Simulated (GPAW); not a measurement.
Entries from a set of simulations; values are calculated unless marked as measured.

### A Mo chain with one N atom in line: converging a transmission

The cell holds 15 atoms: 14 Mo and 1 N. Its edges and angles: a = 9.000 Å, b = 9.000 Å, c = 32.662 Å, α = 90.0°, β = 90.0°, γ = 90.0°. Regions: left lead, 7 atoms (7 Mo); channel, 1 atom (1 N); right lead, 7 atoms (7 Mo). Vacuum lies along a and b. The structure is stacked along c, and the current runs across the ab planes.

```yaml
method: GPAW LCAO, PAW setups; Landauer transmission from Green's functions with principal layers (ASE), zero bias (and 1 further level or step)
program: GPAW 26.7.0
settings_of_one_run: DZP basis, LDA, grid spacing 0.18 Å, smearing width 0.1 eV, energies (-2, 2, 0.05) eV, broadening 0.0001 eV, 1×1×3 SCF mesh, 10 k-points along the leads, period 11.25 Å, temperature 500 K, bias (0.1, 0.2, 0.5, 1, 1.5, 2) V
cost: 17 runs, 76 min in all on 2 threads of Arm Neoverse V1, shared host (the runs of this entry)
notes: The geometry was built from estimated bond lengths and not relaxed, so the numbers describe this model structure. The run had no spin polarisation, so a magnetic state, which chains and small molecules with open shells often have, wasn’t tested. The currents use the zero-bias T(E) throughout, which holds only while the bias is small against the distance to the nearest feature.
conductance_at_the_base_settings: 2.83 G₀
range_over_the_lead_periods_between_scatterer_and_principal_layer_0_to_6: 2.81 to 2.83 G₀
range_over_the_density_threshold_1p0e_6_to_0p1: 2.76 to 2.83 G₀
range_over_the_energy_step_0p0125_to_0p2_ev: 2.83 to 2.83 G₀
range_over_the_smearing_0p01_to_0p4_ev: 2.76 to 2.87 G₀
```

At the base settings the conductance, averaged at 500 K, is 2.83 G₀. In the lead periods between scatterer and principal layer, no value tried moves the conductance by 3 %.

[Logs are printed without paths, hosts, clocks, repeated set-up lines and the standing remarks that a program may print on its own settings, such as how far it seeks lower states.]

[Hosts, paths, dates, database ids (printed as entryN), source tags and the programs' standing remarks are cut or masked in the printed files.]
